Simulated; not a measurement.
# What IF (built on the sites of a database entry of BrCl) distorts into, part 2 of 3

Which phase does IF (built on the sites of a database entry of BrCl) fall into along its unstable mode, and how much energy does it gain?

DFT PBEsol, scalar-relativistic, plane waves, norm-conserving pseudopotentials.

So far. Step 4 (The mode frozen in, largest atomic shift 0.14 Å): The run ends at a pressure of -0.19 GPa, with forces up to 0.046 eV/Å. Step 5 (Energy along the mode, all amplitudes (two of the runs …): The lowest of the steps tried is at 0.14 Å, 0.152 meV/atom below the parent; the bottom of the well need not coincide with a step.

The structure was built from a prototype and need not be the compound's stable phase.

## 6. Relaxing from the distorted cell

Starting from the lowest point found, all atoms and the cell are let go, so that strain and other modes of the same symmetry can join in.

File input.yaml:

```yaml
crystal:
  lattice:
    - [3.9164220299, -1.9784034376, 0.0]
    - [3.9164220299, 1.9784034376, 0.0]
    - [0.0, 0.0, 7.5691200325]
  atoms:
    - { symbol: I, position: [2.00184e-05, 0.9999791324, 0.3750136952] }
    - { symbol: I, position: [0.9999799816, 2.08676e-05, 0.8750136952] }
    - { symbol: F, position: [0.276104601, 0.7596423126, 0.6249863048] }
    - { symbol: F, position: [0.723895399, 0.2403576874, 0.1249863048] }
kpoints:
  mp_grid: { grid: [8, 8, 4] }
hamiltonian:
  xc: pbesol
  pseudopotentials: { kind: nc }
scf:
  occupations: { method: fixed }
output:
  forces: true
  stress: true
  eigenvalues: true
relax:
  adjacent_minimum: "off"
  f_tol: 0.002
  max_steps: 120
  cell: { stress_tol: 0.03 }
```

Launch:

```sh
> dft run input.yaml --threads 8 --pin off --max-ram 14336MiB --backend cpu --events-out ev --progress --plain --runs-dir out
```

Numbers of over 12 decimals in the logs are rounded to 6 here.

The log of the run:

```text
[...]
Crystal: 4 atoms, lattice volume = 117.295 Å³
Basis set: ecut = 1142.878222 eV, 10247 PW (Γ), exchange–correlation on 100×100×180 points (8 copies of the dense FFT grid, shifted against one another)
Bands: 18, of which v1, the nominal top of the filled ones, is band 14 counted from 1 (13 counted from 0)
Symmetry: 2 space group operations
[...]
k-points: 102 of 256 (time reversal used)
[...]
SCF iter   1: F=—  HF=-2041.295679 eV  |F-HF|=—  |Δ(HF+E_count)|=         —  Δρ=7.41e-2  dr2=5.32e0  ethr=3.10e-3  ⟨swp⟩=5.1  Hψ=8912  notcnv=0  defer=203
[...]
SCF iter   9: F=-2039.533662 eV  HF=-2039.533662 eV  |F-HF|=3.72e-9  |Δ(HF+E_count)|=   4.88e-8  Δρ=1.29e-6  dr2=2.14e-9  ethr=3.57e-10  ⟨swp⟩=9.6  Hψ=10868  notcnv=0
SCF 1 converged in 9 iterations: F = -2039.533662 eV  dr2 = 2.14e-9
relax step   1: F+E_penalty+E_count = -2039.53366162 eV  Δ(F+E_penalty+E_count) = +0.000e0 eV  max|allowed force component| = 4.631e-2 eV/Å  Δτ_max = 0.0000 Å  P = -0.190 GPa  Ω = 117.295 Å³  (9 SCF iters, dr2 threshold 1.00e-7 eV, accepted)
Crystal: 4 atoms, lattice volume = 117.039 Å³
Basis set: ecut = 1142.878222 eV, 10221 PW (Γ), exchange–correlation on 100×100×180 points (8 copies of the dense FFT grid, shifted against one another)
[...]
iter 1 solved again at ethr=2.00e-6 eV; its pass at ethr=3.10e-3 eV (dr2=5.60e-4 eV) is discarded
[...]
SCF iter   5: F=-2039.534745 eV  HF=-2039.534745 eV  |F-HF|=2.50e-8  |Δ(HF+E_count)|=   2.98e-9  Δρ=1.56e-5  dr2=2.03e-7  ethr=1.43e-9  ⟨swp⟩=7.2  Hψ=11941  notcnv=0
SCF 2 converged in 5 iterations: F = -2039.534745 eV  dr2 = 2.03e-7
relax step   2: F+E_penalty+E_count = -2039.53474512 eV  Δ(F+E_penalty+E_count) = -1.083e-3 eV  max|allowed force component| = 8.944e-3 eV/Å  Δτ_max = 0.0077 Å  P = -0.020 GPa  Ω = 117.039 Å³  energy of the carried Pulay correction = +2.244e-5 eV  (5 SCF iters, dr2 threshold 4.00e-7 eV, accepted)
Crystal: 4 atoms, lattice volume = 116.739 Å³
Basis set: ecut = 1142.878222 eV, 10199 PW (Γ), exchange–correlation on 100×100×180 points (8 copies of the dense FFT grid, shifted against one another)
[...]
SCF iter   7: F=-2039.536359 eV  HF=-2039.536359 eV  |F-HF|=4.19e-9  |Δ(HF+E_count)|=   7.02e-8  Δρ=4.68e-6  dr2=1.24e-8  ethr=1.03e-10  ⟨swp⟩=7.7  Hψ=11174  notcnv=0
SCF 3 converged in 7 iterations: F = -2039.536359 eV  dr2 = 1.24e-8
relax step   3: F+E_penalty+E_count = -2039.53635861 eV  Δ(F+E_penalty+E_count) = -1.613e-3 eV  max|allowed force component| = 3.465e-2 eV/Å  Δτ_max = 0.0317 Å  P = +0.143 GPa  Ω = 116.739 Å³  energy of the carried Pulay correction = +4.876e-5 eV  (7 SCF iters, dr2 threshold 2.89e-8 eV, accepted)
[... from here on, the SCF cycles and remarks between the steps are left out ...]
relax step   4: F+E_penalty+E_count = -2039.54584724 eV  Δ(F+E_penalty+E_count) = -9.489e-3 eV  max|allowed force component| = 1.133e-1 eV/Å  Δτ_max = 0.1952 Å  P = +0.408 GPa  Ω = 115.294 Å³  energy of the carried Pulay correction = +1.765e-4 eV  (7 SCF iters, dr2 threshold 2.60e-7 eV, accepted)
relax step   5: F+E_penalty+E_count = -2039.55725811 eV  Δ(F+E_penalty+E_count) = -1.141e-2 eV  max|allowed force component| = 8.620e-2 eV/Å  Δτ_max = 0.1950 Å  P = +0.230 GPa  Ω = 113.602 Å³  energy of the carried Pulay correction = +3.280e-4 eV  (7 SCF iters, dr2 threshold 4.00e-7 eV, accepted)
relax step   6: F+E_penalty+E_count = -2039.55142336 eV  Δ(F+E_penalty+E_count) = +5.835e-3 eV  max|allowed force component| = 1.242e-1 eV/Å  Δτ_max = 0.1936 Å  P = -0.573 GPa  Ω = 111.572 Å³  energy of the carried Pulay correction = +5.128e-4 eV  (7 SCF iters, dr2 threshold 4.00e-7 eV, rejected (line search))
relax step   7: F+E_penalty+E_count = -2039.56175092 eV  Δ(F+E_penalty+E_count) = -4.493e-3 eV  max|allowed force component| = 4.839e-3 eV/Å  Δτ_max = 0.0565 Å  P = -0.006 GPa  Ω = 110.993 Å³  energy of the carried Pulay correction = +5.662e-4 eV  (10 SCF iters, accepted)
relax step   8: F+E_penalty+E_count = -2039.56200371 eV  Δ(F+E_penalty+E_count) = -2.528e-4 eV  max|allowed force component| = 6.542e-3 eV/Å  Δτ_max = 0.0526 Å  P = +0.074 GPa  Ω = 109.564 Å³  energy of the carried Pulay correction = +6.989e-4 eV  (7 SCF iters, dr2 threshold 1.68e-8 eV, accepted)
relax step   9: F+E_penalty+E_count = -2039.56233315 eV  Δ(F+E_penalty+E_count) = -3.294e-4 eV  max|allowed force component| = 1.605e-3 eV/Å  Δτ_max = 0.0197 Å  P = +0.004 GPa  Ω = 110.139 Å³  energy of the carried Pulay correction = +6.454e-4 eV  (6 SCF iters, dr2 threshold 4.92e-8 eV, accepted)
relax step  10: F+E_penalty+E_count = -2039.56236370 eV  Δ(F+E_penalty+E_count) = -3.055e-5 eV  max|allowed force component| = 3.293e-3 eV/Å  Δτ_max = 0.0075 Å  P = -0.016 GPa  Ω = 110.284 Å³  energy of the carried Pulay correction = +6.319e-4 eV  (8 SCF iters, accepted)
relax step  11: F+E_penalty+E_count = -2039.56237564 eV  Δ(F+E_penalty+E_count) = -1.194e-5 eV  max|allowed force component| = 1.751e-3 eV/Å  Δτ_max = 0.0020 Å  P = +0.008 GPa  Ω = 110.226 Å³  energy of the carried Pulay correction = +6.373e-4 eV  (7 SCF iters, dr2 threshold 6.78e-10 eV, accepted)
relax step  12: F+E_penalty+E_count = -2039.56310925 eV  Δ(F+E_penalty+E_count) = -7.336e-4 eV  max|allowed force component| = 1.799e-3 eV/Å  Δτ_max = 0.0000 Å  P = +0.033 GPa  Ω = 110.226 Å³  stress off target by 7.38e-2 GPa  SCF on the basis re-selected at this cell (its energy is not comparable with the rows above)  (6 SCF iters)
relax step  13: F+E_penalty+E_count = -2039.56330254 eV  Δ(F+E_penalty+E_count) = -1.933e-4 eV  max|allowed force component| = 2.827e-4 eV/Å  Δτ_max = 0.0037 Å  P = +0.008 GPa  Ω = 110.635 Å³  energy of the carried Pulay correction = -4.360e-5 eV  (6 SCF iters, dr2 threshold 1.36e-8 eV, accepted)
relax step  14: F+E_penalty+E_count = -2039.56337372 eV  Δ(F+E_penalty+E_count) = -7.118e-5 eV  max|allowed force component| = 1.347e-3 eV/Å  Δτ_max = 0.0080 Å  P = +0.005 GPa  Ω = 110.969 Å³  energy of the carried Pulay correction = -8.211e-5 eV  (7 SCF iters, dr2 threshold 3.37e-9 eV, accepted)
relax step  15: F+E_penalty+E_count = -2039.56335626 eV  Δ(F+E_penalty+E_count) = +1.746e-5 eV  max|allowed force component| = 4.208e-3 eV/Å  Δτ_max = 0.0028 Å  P = -0.007 GPa  Ω = 111.024 Å³  energy of the carried Pulay correction = -8.808e-5 eV  (8 SCF iters, rejected (line search))
relax step  16: F+E_penalty+E_count = -2039.56337350 eV  Δ(F+E_penalty+E_count) = +2.178e-7 eV  max|allowed force component| = 1.870e-4 eV/Å  Δτ_max = 0.0007 Å  P = +0.000 GPa  Ω = 110.991 Å³  energy of the carried Pulay correction = -8.462e-5 eV  (8 SCF iters, accepted)
[...]
SCF iter   1: F=—  HF=-2039.563518 eV  |F-HF|=—  |Δ(HF+E_count)|=         —  Δρ=1.88e-5  dr2=1.77e-8  ethr=1.56e-7  ⟨swp⟩=4.6  Hψ=15371  notcnv=0  defer=204
eigensolver tolerance schedule: the retry pair's looser diagonalisation over-reported the residual by 2466.53 of it (diagonalisation noise at 0.14 of the residual, at the tolerance the schedule requests for it); recorded, not acted on — ethr = c·dr2/N_el stays at c = 1.0e-1
SCF iter   2: F=—  HF=-2039.563489 eV  |F-HF|=—  |Δ(HF+E_count)|=   2.95e-5  Δρ=9.65e-6  dr2=4.92e-9  ethr=6.33e-11  ⟨swp⟩=2.7  Hψ=3605  notcnv=0  defer=204
[...]
SCF iter   5: F=-2039.563489 eV  HF=-2039.563489 eV  |F-HF|=1.82e-12  |Δ(HF+E_count)|=  1.71e-11  Δρ=7.55e-8  dr2=2.07e-12  ethr=1.00e-12  ⟨swp⟩=11.6  Hψ=12522  notcnv=0
SCF 17 converged in 5 iterations: F = -2039.563489 eV  dr2 = 2.07e-12
relax step  17: F+E_penalty+E_count = -2039.56348879 eV  Δ(F+E_penalty+E_count) = -1.153e-4 eV  max|allowed force component| = 1.869e-4 eV/Å  Δτ_max = 0.0000 Å  P = +0.003 GPa  Ω = 110.991 Å³  stress off target by 8.57e-3 GPa  SCF on the basis re-selected at this cell (its energy is not comparable with the rows above)  (5 SCF iters)
[...]
SCF converged after 5 iterations
Free energy (F): -2039.563489 eV
[...]
Internal energy: -2039.563489 eV  (E = F + TS)
E sigma→0 (E₀):  -2039.563489 eV
Fermi energy:    2.323733 eV
[...]
--- Forces (eV/Å), atoms counted from 1 ---
  atom   1  I     -0.00001669    -0.00007004     0.00005737
  atom   2  I      0.00001669     0.00007004     0.00005737
  atom   3  F     -0.00018691     0.00017144    -0.00005739
  atom   4  F      0.00018691    -0.00017144    -0.00005739
  max |Σ_I F_I| component: 2.72e-8 eV/Å
--- Stress (GPa, compression-positive) ---
        0.005356       0.004587       0.000000
        0.004587       0.002033      -0.000000
        0.000000      -0.000000       0.001742
  P = ⅓ Tr σ = 0.0030 GPa (0.030 kbar)
--- Band table (eV; the first three rows and the last of 102) ---
  k-point 0: bands = [... 10 lower, 1.1782, 2.0277, 2.1199, 2.3237, 3.1078, 5.8234, 7.7246, 9.0828]
  k-point 1: bands = [... 10 lower, 1.3078, 2.0400, 2.1003, 2.1052, 3.5446, 5.4024, 8.0905, 8.9694]
  k-point 2: bands = [... 10 lower, 1.6591, 1.6591, 2.0714, 2.0714, 4.4911, 4.4911, 8.6363, 8.6363]
  k-point 101: bands = [... 10 lower, 0.6235, 0.6235, 1.8364, 1.8364, 4.3978, 4.3978, 9.7434, 9.7434]
--- Relaxed structure (15 steps of the walk, 13 accepted, 2 SCFs on fresh bases) ---
  F+E_penalty+E_count = -2039.56348879 eV   max|allowed force component| = 1.869e-4 eV/Å   (the final SCF, on the basis selected at the relaxed cell)
  cell:  # Å, volume = 110.9912 Å³
    - [3.623831, -1.613003, 4.403226166540319e-17]
    - [3.988950, 2.335789, 3.621315481370167e-17]
    - [7.754363354500472e-17, -1.4957454375248106e-17, 7.449727]
  atoms:
    - { symbol: I, position: [-5.0897878759508895e-6, 1.000007, 0.374999] }
    - { symbol: I, position: [1.000005, -6.8270162660352674e-6, 0.874999] }
    - { symbol: F, position: [0.335543, 0.832243, 0.625001] }
    - { symbol: F, position: [0.664457, 0.167757, 0.125001] }
```

Wall time 3.5 min (8 threads of Arm Neoverse V2, shared host); peak memory 1.4 GiB; 28 min of CPU time.

Relaxation path:

| step | energy less that of the first step (eV) | largest force component (eV/Å) | pressure (GPa) | volume (Å³) |
| --- | --- | --- | --- | --- |
| 1 | 0.0000 | 0.0463 | -0.19 | 117.30 |
| 2 | -0.0011 | 0.0089 | -0.02 | 117.04 |
| 3 | -0.0027 | 0.0346 | 0.14 | 116.74 |
| 4 | -0.0122 | 0.1133 | 0.41 | 115.29 |
| 5 | -0.0236 | 0.0862 | 0.23 | 113.60 |
| 6 | -0.0178 | 0.1242 | -0.57 | 111.57 |
| 7 | -0.0281 | 0.0048 | -0.01 | 110.99 |
| 8 | -0.0283 | 0.0065 | 0.07 | 109.56 |
| 9 | -0.0287 | 0.0016 | 0.00 | 110.14 |
| 10 | -0.0287 | 0.0033 | -0.02 | 110.28 |
| 11 | -0.0287 | 0.0018 | 0.01 | 110.23 |
| 12* | -0.0294 | 0.0018 | 0.03 | 110.23 |
| 13 | -0.0296 | 0.0003 | 0.01 | 110.63 |
| 14 | -0.0297 | 0.0013 | 0.01 | 110.97 |
| 15 | -0.0297 | 0.0042 | -0.01 | 111.02 |
| 16 | -0.0297 | 0.0002 | 0.00 | 110.99 |
| 17* | -0.0298 | 0.0002 | 0.00 | 110.99 |

Relaxation steps marked * repeat the geometry before them on a plane-wave basis chosen anew for their cell, so energy and pressure can jump there. Relaxation steps 6, 15 were tried and not accepted.

The run keeps the 2 symmetry operations that it works with, so distortions that break them were not tested.

| cell as run | before | after | change |
| --- | --- | --- | --- |
| a (Å) | 4.388 | 3.967 | -9.6 % |
| b (Å) | 4.388 | 4.623 | +5.4 % |
| c (Å) | 7.569 | 7.450 | -1.6 % |
| γ (°) | 53.60 | 54.35 | +1.4 % |
| volume (Å³/atom) | 29.32 | 27.75 | -5.4 % |

The atoms that moved most (Å, as changes of fractional coordinates times the final cell):

| atom | dx | dy | dz | length |
| --- | --- | --- | --- | --- |
| F4 | -0.505 | -0.074 | 0.000 | 0.510 |
| F3 | 0.505 | 0.074 | 0.000 | 0.510 |

The relaxed structure:

```xyz
4
Lattice="3.6238 -1.6130 0.0000 3.9890 2.3358 0.0000 0.0000 0.0000 7.4497" Properties=species:S:1:pos:R:3 pbc="T T T"
I     3.9890    2.3358    2.7936
I     3.6238   -1.6130    6.5185
F     4.5357    1.4027    4.6561
F     3.0771   -0.6799    0.9312
```

This step gave:

```
pressure          : 0.003043 GPa
gap on the k-mesh : 0.5017 eV
volume per atom   : 27.75 Å³
```

The distorted start has space group P2_1/m; the relaxation ends in Cmcm.

## 7. The new phase in its own primitive cell

The relaxed structure is symmetrised, reduced to its primitive cell and relaxed tightly, as its phonons need.

input.yaml, the sections that differ from step 6:

```yaml
crystal:
  lattice:
    - [2.3112570789, -3.2230713787, 0.0]
    - [2.3112570789, 3.2230713787, 0.0]
    - [0.0, 0.0, 7.4497273648]
  atoms:
    - { symbol: I, position: [0.0, 0.0, 0.5] }
    - { symbol: I, position: [0.0, 0.0, 0.0] }
    - { symbol: F, position: [0.167774012, 0.832225988, 0.75] }
    - { symbol: F, position: [0.832225988, 0.167774012, 0.25] }
relax:
  adjacent_minimum: "off"
  f_tol: 0.001
  max_steps: 60
  cell: { stress_tol: 0.01 }
# kpoints, hamiltonian, scf, output: as in step 6
```

The log of the run:

```text
[...]
Crystal: 4 atoms, lattice volume = 110.991 Å³
Basis set: ecut = 1142.878222 eV, 9705 PW (Γ), exchange–correlation on 90×90×180 points (8 copies of the dense FFT grid, shifted against one another)
Bands: 18, of which v1, the nominal top of the filled ones, is band 14 counted from 1 (13 counted from 0)
Symmetry: 8 space group operations
[...]
k-points: 63 of 256
[...]
--- Relaxed structure (1 steps of the walk, 1 accepted, 1 SCFs on fresh bases) ---
[...]
cell:  # Å, volume = 110.9912 Å³
    - [2.3112570789, -3.2230713787, 0.0]
    - [2.3112570789, 3.2230713787, 0.0]
    - [0.0, 0.0, 7.4497273648]
  atoms:
    - { symbol: I, position: [0.0, 0.0, 0.500000] }
    - { symbol: I, position: [0.0, 0.0, 0.0] }
    - { symbol: F, position: [0.167774, 0.832226, 0.750000] }
    - { symbol: F, position: [0.832226, 0.167774, 0.250000] }
[key lines of the parts left out:]
SCF converged after 6 iterations
Free energy (F): -2039.563489 eV
Fermi energy:    2.323727 eV
P = ⅓ Tr σ = 0.0027 GPa (0.027 kbar)
```

The job ended after 11 s (8 threads; peak memory 1.2 GiB; 87 s of CPU time).

Little changed from the start: no atom moved by 0.005 Å and no cell edge by 0.1 %.

Numbers from this step:

```
pressure           : 0.002699 GPa
direct gap on mesh : 0.7582 eV
```

The largest force component left is 0.33 meV/Å and the pressure is 0.003 GPa, within the tolerances set. The cell now holds 27.75 Å³/atom.

(Part 2 of 3 ends here.)

[Logs are printed without paths, hosts, clocks, repeated set-up lines and the standing remarks that a program may print on its own settings, such as how far it seeks lower states.]

[Hosts, paths, dates, database ids (printed as entryN), source tags and the programs' standing remarks are cut or masked in the printed files.]
